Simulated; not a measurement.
# Simulated STM of Pb(111)-(2x2)-Cl, bridge site

Aim: Tersoff-Hamann images and vacuum spectra of Pb(111)-(2x2)-Cl, bridge site.

Calculated with an electronic-structure code; plane-wave DFT, PBE, built-in PAW, in the first sound run; inputs show where later runs differ.

Most raw output is cut from this account.

## (1) The starting structure

The cell holds 17 atoms: 16 Pb and 1 Cl. Cell: a = 7.000 Å, b = 7.000 Å, c = 27.399 Å, α = 90.0°, β = 90.0°, γ = 60.0°. Vacuum lies along c.

## (2) Relaxation

The structure is relaxed first, because levels and dipoles at a surface follow the positions of the outer atoms.

File input.yaml:

```yaml
crystal:
  lattice:
    - [7.0003571337, 0.0, 0.0]
    - [3.5001785669, 6.0624871134, 0.0]
    - [0.0, 0.0, 27.3994673425]
  atoms:
    - { symbol: Pb, position: [0.0, 0.0, 0.3102250089] }
    - { symbol: Pb, position: [0.0, 0.5, 0.3102250089] }
    - { symbol: Pb, position: [0.5, 0.0, 0.3102250089] }
    - { symbol: Pb, position: [0.5, 0.5, 0.3102250089] }
    - { symbol: Pb, position: [0.16666667, 0.16666667, 0.4145293662] }
    - { symbol: Pb, position: [0.16666667, 0.66666667, 0.4145293662] }
    - { symbol: Pb, position: [0.66666667, 0.16666667, 0.4145293662] }
    - { symbol: Pb, position: [0.66666667, 0.66666667, 0.4145293662] }
    - { symbol: Pb, position: [0.33333333, 0.33333333, 0.5188337236] }
    - { symbol: Pb, position: [0.33333333, 0.83333333, 0.5188337236] }
    - { symbol: Pb, position: [0.83333333, 0.33333333, 0.5188337236] }
    - { symbol: Pb, position: [0.83333333, 0.83333333, 0.5188337236] }
    - { symbol: Pb, position: [0.0, 0.0, 0.6231380809] }
    - { symbol: Pb, position: [0.0, 0.5, 0.6231380809] }
    - { symbol: Pb, position: [0.5, 0.0, 0.6231380809] }
    - { symbol: Pb, position: [0.5, 0.5, 0.6231380809] }
    - { symbol: Cl, position: [0.25, 0.0, 0.6897749911] }
kpoints:
  mp_grid: { grid: [5, 5, 1] }
hamiltonian:
  xc: pbe
scf:
  occupations: { method: fermi_dirac, width: 0.1 }
  convergence: { dr2_threshold: 1.0e-08 }
efield:
  axis: 3
  dipole_correction: true
  ramp_position: 0.97
  ramp_width: 0.06
relax:
  f_tol: 0.015
  max_steps: 90
  constraints: [{ sites: [0, 1, 2, 3, 4, 5, 6, 7] }]
output:
  write_potential: true
  write_density: true
  volumetric_format: npy
```

On the command line:

```
> dft run input.yaml --threads 4 --pin off --max-ram 12288MiB --backend cpu --events-out ev --progress --plain --runs-dir out
```

It took 2.3 min on 4 threads of AMD EPYC 9R14 (Zen 4), shared host; peak memory 3.5 GiB.

This run has no spin polarisation although its electron count is odd.

Relaxation path:

```tsv
step	energy less that of the first step (eV)	largest force component (eV/Å)
1	0.0000	3.0463
2	-0.5239	0.8800
3	-0.6321	0.2915
4	-0.6786	0.1417
5	-0.6891	0.0283
6	-0.6903	0.0048
```

Forces are held to the 2 operations that the run works with; a distortion that breaks them can't arise in this run.

The atoms that moved most (Å):

```tsv
atom	dx	dy	dz	length
Cl17	0.000	0.022	0.713	0.713
Pb15	0.003	-0.028	0.287	0.289
Pb13	-0.003	-0.028	0.287	0.289
Pb10	0.000	0.025	0.189	0.191
Pb16	0.000	-0.054	0.133	0.144
Pb9	0.031	0.006	0.131	0.135
Pb11	-0.031	0.006	0.131	0.135
Pb12	0.000	-0.051	0.069	0.085
```

Numbers from this step:

```
energy at zero smearing        : -191582.0809 eV
work function, upper face      : 5.205 eV
work function, lower face      : 3.811 eV
dipole along the normal        : -0.3269 e·Å
step between the vacuum levels : 1.394 eV
```

The relaxation took 6 steps and lowered the energy by 0.69 eV; the largest force on the free atoms ends at 0.0048 eV/Å.

The work function of the upper face is 5.20 eV.

## (3) Band densities for the images

This step: plane-wave DFT, PBE, built-in PAW; Tersoff-Hamann images.

In the Tersoff-Hamann model the current follows the density of the states between the Fermi level and the bias, at the tip's place. That density is a faint tail, so the mesh is dense, empty bands are added and converged tightly, and narrow windows give the spectrum.

File input.yaml:

```yaml
crystal:
  lattice:
    - [7.0003571337, 0.0, 0.0]
    - [3.5001785669, 6.0624871134, 0.0]
    - [0.0, 0.0, 27.3994673425]
  atoms:
    - { symbol: Pb, position: [0.0, 0.0, 0.3102250089] }
    - { symbol: Pb, position: [0.0, 0.5, 0.3102250089] }
    - { symbol: Pb, position: [0.5, 0.0, 0.3102250089] }
    - { symbol: Pb, position: [0.5, 0.5, 0.3102250089] }
    - { symbol: Pb, position: [0.166666665, 0.16666667, 0.4145293662] }
    - { symbol: Pb, position: [0.166666665, 0.66666667, 0.4145293662] }
    - { symbol: Pb, position: [0.666666665, 0.16666667, 0.4145293662] }
    - { symbol: Pb, position: [0.666666665, 0.66666667, 0.4145293662] }
    - { symbol: Pb, position: [0.3372939969, 0.3342560464, 0.5236088252] }
    - { symbol: Pb, position: [0.331308963, 0.8373820741, 0.5257321439] }
    - { symbol: Pb, position: [0.8284499566, 0.3342560464, 0.5236088252] }
    - { symbol: Pb, position: [0.8375230682, 0.8249538637, 0.5213379426] }
    - { symbol: Pb, position: [0.0018581289, -0.0045841354, 0.6336191102] }
    - { symbol: Pb, position: [-0.0011691531, 0.5023383061, 0.6256625658] }
    - { symbol: Pb, position: [0.5027260065, -0.0045841354, 0.6336191102] }
    - { symbol: Pb, position: [0.5044308462, 0.4911383076, 0.6280045148] }
    - { symbol: Cl, position: [0.2481973946, 0.0036052109, 0.715787568] }
kpoints:
  mp_grid: { grid: [12, 12, 1] }
hamiltonian:
  xc: pbe
scf:
  occupations: { method: fermi_dirac, width: 0.05 }
  convergence: { dr2_threshold: 1.0e-09 }
  n_extra_bands: 33
efield:
  axis: 3
  dipole_correction: true
  ramp_position: 0.97
  ramp_width: 0.06
output:
  band_densities:
    - { e_range: [-0.3, 0] }
    - { e_range: [-1.0, 0] }
    - { e_range: [-2.0, 0] }
    - { e_range: [0, 0.3] }
    - { e_range: [0, 1.0] }
    - { e_range: [0, 2.0] }
    - { e_range: [-2.0, -1.8] }
    - { e_range: [-1.8, -1.6] }
    - { e_range: [-1.6, -1.4] }
    - { e_range: [-1.4, -1.2] }
    - { e_range: [-1.2, -1.0] }
    - { e_range: [-1.0, -0.8] }
    - { e_range: [-0.8, -0.6] }
    - { e_range: [-0.6, -0.4] }
    - { e_range: [-0.4, -0.2] }
    - { e_range: [-0.2, 0.0] }
    - { e_range: [0.0, 0.2] }
    - { e_range: [0.2, 0.4] }
    - { e_range: [0.4, 0.6] }
    - { e_range: [0.6, 0.8] }
    - { e_range: [0.8, 1.0] }
    - { e_range: [1.0, 1.2] }
    - { e_range: [1.2, 1.4] }
    - { e_range: [1.4, 1.6] }
    - { e_range: [1.6, 1.8] }
    - { e_range: [1.8, 2.0] }
  band_residual_tolerance: 0.0001
  dos: { projected: true, e_range: [-5, 4] }
  write_potential: true
  write_density: true
  volumetric_format: npy
```

Run time: 3.2 min. Hardware: 4 threads; peak memory 8.8 GiB; 13 min of CPU time.

Numbers from this step:

| Property | Result |
| --- | --- |
| energy at zero smearing | -191582.1465 eV |
| work function, upper face | 5.207 eV |
| work function, lower face | 3.800 eV |
| dipole along the normal | -0.3301 e·Å |
| decay constant at -0.3 V | 1.300 Å⁻¹ |
| decay constant at -1 V | 1.330 Å⁻¹ |
| decay constant at -2 V | 1.367 Å⁻¹ |
| decay constant at +0.3 V | 1.280 Å⁻¹ |
| decay constant at +1 V | 1.256 Å⁻¹ |
| decay constant at +2 V | 1.074 Å⁻¹ |
| step between the vacuum levels | 1.407 eV |

Tip height over the top atom over a1 and a2. Constant current at the density 2.426e-06 e/Å^3, sample bias +0.3 V.

Values in Å, 12 rows by 16 columns, each cell a mean:
```
3.04 3.27 3.47 3.57 3.62 3.61 3.54 3.42 3.19 2.94 2.53 2.20 2.00 2.03 2.31 2.66
2.69 2.98 3.25 3.39 3.49 3.52 3.49 3.41 3.23 3.02 2.65 2.31 2.01 1.94 2.03 2.27
2.22 2.53 2.87 3.08 3.24 3.31 3.32 3.27 3.14 2.96 2.64 2.32 2.00 1.89 1.88 1.95
1.89 2.02 2.32 2.58 2.82 2.95 3.01 3.00 2.91 2.76 2.49 2.21 1.94 1.85 1.82 1.83
1.81 1.82 1.88 2.01 2.24 2.40 2.53 2.57 2.52 2.42 2.21 2.02 1.86 1.81 1.81 1.81
1.87 1.85 1.81 1.80 1.84 1.92 2.03 2.08 2.09 2.05 1.95 1.86 1.80 1.80 1.83 1.86
2.23 2.22 2.13 2.02 1.88 1.83 1.84 1.87 1.89 1.89 1.86 1.83 1.83 1.90 2.05 2.16
2.74 2.78 2.73 2.63 2.41 2.19 1.96 1.87 1.85 1.85 1.85 1.86 1.96 2.15 2.43 2.61
3.09 3.16 3.17 3.12 2.97 2.79 2.46 2.18 1.94 1.88 1.86 1.90 2.08 2.35 2.70 2.91
3.26 3.37 3.43 3.42 3.34 3.21 2.97 2.70 2.30 2.04 1.92 1.93 2.11 2.41 2.81 3.05
3.31 3.45 3.55 3.58 3.55 3.47 3.29 3.09 2.73 2.39 2.06 1.98 2.08 2.35 2.77 3.06
3.24 3.42 3.57 3.63 3.64 3.59 3.47 3.32 3.03 2.73 2.30 2.07 2.03 2.19 2.60 2.93
```
Columns: a1 from 0 to 0.958; rows upwards: a2 from 0 to 0.958.

Tip height over the top atom over a1 and a2. Constant current at the density 5.355e-06 e/Å^3, sample bias +1 V.

Ten even steps from '_' (2.22 Å) to '@' (3.62 Å):
```
**##%%%%@@@@@@@@@@@@%%%%##**==--::........::--==
++**##%%%%@@@@@@@@@@%%%%##**++--::..........::--
==++**##%%%%@@@@@@@@%%%%##**++==::::........::::
--==++**####%%%%%%%%%%####**++==--::..........::
::::==++****####%%%%####****++==::::............
....::--==++****######****++==--::..............
__....::--====++++****++++====--::....__________
______....::----==========----::....____________
__________....::::--------::::....______________
______________......::::::......________________
__________________............__________________
______________________......____________________
________________________________________________
..........__________________________________....
--------::::....__________....__________....::::
==========----::....______......______....::----
++++****++++====--::....................::--====
****######****++==--::..................::--==++
**####%%%%####****++==::::............::::==++**
####%%%%%%%%%%####**++==--::..........::--==++**
##%%%%@@@@@@@@%%%%##**++==::............::==++**
##%%%%@@@@@@@@@@%%%%##**++--::..........::--++**
##%%%%@@@@@@@@@@@@%%%%##**==--::........::--==**
**##%%@@@@@@@@@@@@@@%%##**++==::::......::::==++
```
Columns: a1 from 0 to 0.958; rows upwards: a2 from 0 to 0.958.

Tip height over the top atom over a1 and a2. Constant current at the density 3.538e-08 e/Å^3, sample bias +1 V.

Values in Å, 12 rows by 16 columns, each cell a mean:
```
5.12 5.24 5.35 5.41 5.44 5.44 5.39 5.32 5.20 5.07 4.89 4.76 4.66 4.68 4.80 4.95
4.95 5.08 5.22 5.30 5.36 5.37 5.35 5.31 5.21 5.10 4.93 4.79 4.66 4.61 4.67 4.78
4.74 4.87 5.02 5.12 5.21 5.24 5.25 5.22 5.15 5.06 4.92 4.78 4.64 4.56 4.54 4.60
4.54 4.63 4.77 4.88 4.98 5.04 5.08 5.07 5.02 4.95 4.84 4.72 4.59 4.51 4.46 4.47
4.44 4.47 4.54 4.61 4.72 4.79 4.84 4.86 4.84 4.79 4.70 4.62 4.52 4.47 4.43 4.43
4.51 4.50 4.49 4.49 4.52 4.55 4.60 4.63 4.63 4.61 4.56 4.52 4.49 4.48 4.49 4.51
4.72 4.71 4.68 4.63 4.56 4.52 4.49 4.49 4.49 4.49 4.48 4.49 4.53 4.58 4.65 4.69
4.95 4.96 4.94 4.90 4.81 4.72 4.60 4.53 4.47 4.46 4.48 4.52 4.61 4.70 4.82 4.89
5.12 5.16 5.17 5.14 5.07 4.98 4.84 4.72 4.59 4.53 4.51 4.56 4.68 4.80 4.94 5.04
5.23 5.29 5.32 5.31 5.27 5.20 5.08 4.95 4.78 4.67 4.58 4.60 4.70 4.83 5.00 5.12
5.26 5.34 5.40 5.42 5.40 5.35 5.25 5.14 4.97 4.83 4.69 4.64 4.70 4.82 4.99 5.13
5.23 5.32 5.41 5.45 5.45 5.43 5.35 5.27 5.12 4.98 4.80 4.70 4.68 4.76 4.92 5.07
```
Columns: a1 from 0 to 0.958; rows upwards: a2 from 0 to 0.958.

Tip height over the top atom over a1 and a2. Constant current at the density 4.043e-08 e/Å^3, sample bias -1 V.

Values in Å, 12 rows by 16 columns, each cell a mean:
```
5.10 5.23 5.34 5.40 5.43 5.43 5.38 5.31 5.18 5.05 4.84 4.67 4.53 4.55 4.73 4.91
4.92 5.07 5.22 5.30 5.36 5.37 5.35 5.30 5.20 5.09 4.90 4.73 4.53 4.46 4.55 4.71
4.69 4.85 5.02 5.13 5.22 5.25 5.26 5.23 5.16 5.07 4.91 4.75 4.54 4.41 4.38 4.49
4.45 4.59 4.77 4.89 5.01 5.07 5.10 5.10 5.05 4.98 4.85 4.72 4.53 4.40 4.31 4.32
4.36 4.42 4.53 4.63 4.74 4.82 4.88 4.89 4.87 4.83 4.73 4.63 4.51 4.42 4.35 4.34
4.52 4.51 4.50 4.50 4.53 4.57 4.62 4.64 4.65 4.63 4.58 4.54 4.50 4.49 4.50 4.52
4.77 4.76 4.72 4.67 4.58 4.52 4.46 4.44 4.42 4.42 4.44 4.46 4.53 4.60 4.69 4.74
4.99 5.00 4.98 4.93 4.84 4.73 4.58 4.46 4.35 4.32 4.35 4.44 4.59 4.71 4.85 4.93
5.14 5.18 5.19 5.16 5.08 4.99 4.84 4.69 4.50 4.38 4.36 4.44 4.63 4.78 4.95 5.05
5.23 5.29 5.32 5.32 5.27 5.20 5.07 4.93 4.73 4.57 4.44 4.46 4.62 4.79 4.99 5.11
5.25 5.33 5.39 5.41 5.39 5.34 5.24 5.13 4.94 4.77 4.57 4.50 4.59 4.75 4.96 5.11
5.21 5.31 5.40 5.44 5.44 5.42 5.34 5.25 5.10 4.94 4.72 4.58 4.55 4.66 4.88 5.04
```
Columns: a1 from 0 to 0.958; rows upwards: a2 from 0 to 0.958.

Density over a1 and a2. Constant height 5 Å over the top atom, sample bias +1 V.

Ten even steps from '_' (0.09 × 1e-7 e/Å³) to '@' (1.22 × 1e-7 e/Å³):
```
--==++##%%@@@@@@@@%%##++==--::....________....::
::--==**##%%%%@@%%%%##**==--::....__________....
::::--==**####%%%%####**==--::::..____________..
..::::--==++****##****++==--::::..______________
__..::::--==++++++++++++==--::::..______________
____....::----==========----::....______________
______....::::::--------::::::....______________
__________......::::::::::......________________
______________................__________________
____________________......______________________
________________________________________________
________________________________________________
________________________________________________
......__________________________________________
............________________________________....
::::::::::......__________________________......
::--------::::::....____________________....::::
--==========----::....__________________....::--
====++++++++====--::::..________________..::::--
==++****##****++==--::::..______________..::::--
==**####%%%%####**==--::::..____________..::::--
==**##%%%%@@%%%%##**==--::....__________....::--
==++##%%@@@@@@@@%%##++==--::....________....::--
==++**##@@@@@@@@@@##**++==::::..__________..::::
```
Columns: a1 from 0 to 0.958; rows upwards: a2 from 0 to 0.958.

Local density of states 4 A over the top atom against energy, zero at the Fermi level; values in e/(Å³ eV):

```tsv
energy (eV)	mean over the cell	over Cl (atom 17)	over Pb (atom 13)
-1.90	2.9e-7	1.4e-6	4.0e-7
-1.70	3.3e-7	1.8e-6	4.8e-7
-1.50	2.3e-7	1.2e-6	3.5e-7
-1.30	1.1e-7	4.9e-7	1.6e-7
-1.10	5.0e-7	2.0e-6	6.9e-7
-0.90	9.7e-7	4.3e-6	1.4e-6
-0.70	3.4e-7	1.4e-6	5.4e-7
-0.50	3.0e-7	1.4e-6	4.7e-7
-0.30	4.4e-7	2.0e-6	6.8e-7
-0.10	8.2e-7	3.9e-6	1.3e-6
0.10	7.6e-7	3.7e-6	1.2e-6
0.30	2.4e-7	1.1e-6	3.9e-7
0.50	4.3e-7	1.8e-6	6.5e-7
0.70	3.4e-7	1.3e-6	5.5e-7
0.90	3.9e-7	1.4e-6	6.1e-7
1.10	2.3e-6	4.1e-6	2.7e-6
1.30	3.7e-6	9.8e-6	4.9e-6
1.50	3.1e-6	9.3e-6	4.5e-6
1.70	3.6e-6	1.2e-5	5.4e-6
1.90	1.6e-6	4.2e-6	2.3e-6
```

States from -1 to 0 eV. Table of planar mean of the window's density by height over the top atom:

```tsv
height over the top atom (Å)	planar mean of the window's density (e/Å³)
1.50	4.3e-4
1.75	2.2e-4
2.00	1.2e-4
2.25	6.0e-5
2.50	3.1e-5
2.75	1.6e-5
3.00	8.3e-6
3.25	4.2e-6
3.50	2.2e-6
3.75	1.1e-6
4.00	5.7e-7
4.25	3.0e-7
4.50	1.5e-7
4.75	7.8e-8
5.00	4.0e-8
5.25	2.1e-8
5.50	1.1e-8
5.75	5.4e-9
6.00	2.7e-9
6.25	1.3e-9
6.50	5.8e-10
```

Projected DOS per atom over height of the atomic layer and energy from the Fermi level. Layers: Pb4 Pb4 Pb4 Pb4 Cl from below.

Ten even steps from '_' (0.0 states/eV) to '@' (4.8 states/eV), each cell a mean:
```
........__
........__
......::__
........__
........__
........__
........__
........__
..____..__
..____..__
..____..__
........__
..____..__
........__
..........
......__..
__..____**
______..@@
________==
__________
__________
__________
```
Columns: height of the atomic layer (Å) from 8.5 to 19.6 (not evenly spaced); rows upwards: energy from the Fermi level (eV) from -4.97 to 3.92.

Band density in the ca plane at fractional y = 0.000, with atoms of Pb and Cl within 0.2 Å of it.

Ten steps, logarithmic in the rise over the least value, from '0' (0.00 × 1e-2 Å⁻³) to '9' (2.81 × 1e-2 Å⁻³), each cell a mean:
```
55444444555666666478766531100000000000000000
55555555556666665456666532100000000000000000
55555555566676666566666432100000000000000000
66666655666666666666665431000000000000000000
66666655666666666666665431000000000000000000
66666655666666666666665431000000000000000000
55555555566676666566666432100000000000000000
55555555556666665456666532100000000000000000
55444444555666666477766531100000000000000000
55444444455666676577666421111000000000000000
65555544555666677667665323332110000000000000
66665555566666667777763456654310000000000000
66666555666666666777644788876421000000000000
66666666666666655666535997887421000000000000
66666666666666655666535997887421000000000000
66666555666666666777643788876421000000000000
66665555566666667777763456654310000000000000
55555544555666677667665323332110000000000000
55444444455666676577666421111000000000000000
```
Columns run along c (16.0 Å, from fractional 0.38 to 0.97 of the cell), rows up along a (7.0 Å). Atoms in or near the plane, at fractional coordinates: Pb at (0.63, 0.00), Pb at (0.63, 0.50), Cl at (0.72, 0.25).

Band density in the ca plane at fractional y = 0.000, with atoms of Pb and Cl within 0.2 Å of it.

Values in units of 1e-2 Å⁻³, 10 rows by 16 columns, each cell a mean:
```
1.7 1.1 0.7 1.2 1.9 1.7 1.2 2.4 1.5 0.1 0.0 0.0 0.0 0.0 0.0 0.0
1.7 1.9 1.3 2.1 2.2 1.7 1.3 2.3 1.0 0.1 0.0 0.0 0.0 0.0 0.0 0.0
1.7 2.3 1.6 2.5 2.2 1.8 1.4 1.9 0.8 0.1 0.0 0.0 0.0 0.0 0.0 0.0
1.7 1.7 1.1 1.8 2.1 1.7 1.1 2.3 1.2 0.1 0.0 0.0 0.0 0.0 0.0 0.0
1.7 1.0 0.6 1.1 1.8 1.8 1.5 2.4 1.4 0.1 0.0 0.0 0.0 0.0 0.0 0.0
1.7 1.1 0.6 1.2 1.9 2.1 2.1 1.8 0.6 0.7 0.3 0.0 0.0 0.0 0.0 0.0
1.9 1.8 1.2 1.9 2.1 1.8 2.4 1.4 2.7 4.7 1.2 0.1 0.0 0.0 0.0 0.0
1.9 2.1 1.4 2.2 2.1 1.5 1.9 0.9 5.9 5.5 2.1 0.1 0.0 0.0 0.0 0.0
1.9 1.6 1.0 1.7 2.1 1.9 2.5 1.6 1.5 3.3 0.9 0.1 0.0 0.0 0.0 0.0
1.7 1.0 0.6 1.1 1.8 2.1 2.0 1.9 0.8 0.4 0.1 0.0 0.0 0.0 0.0 0.0
```
Columns run along c (16.0 Å, from fractional 0.38 to 0.97 of the cell), rows up along a (7.0 Å). Atoms in or near the plane, at fractional coordinates: Pb at (0.63, 0.00), Pb at (0.63, 0.50), Cl at (0.72, 0.25).

(Continued in part 2 of 2.)

[Logs are printed without paths, hosts, clocks, repeated set-up lines and the standing remarks that a program may print on its own settings, such as how far it seeks lower states.]

[Hosts, paths, dates, database ids (printed as entryN), source tags and the programs' standing remarks are cut or masked in the printed files.]
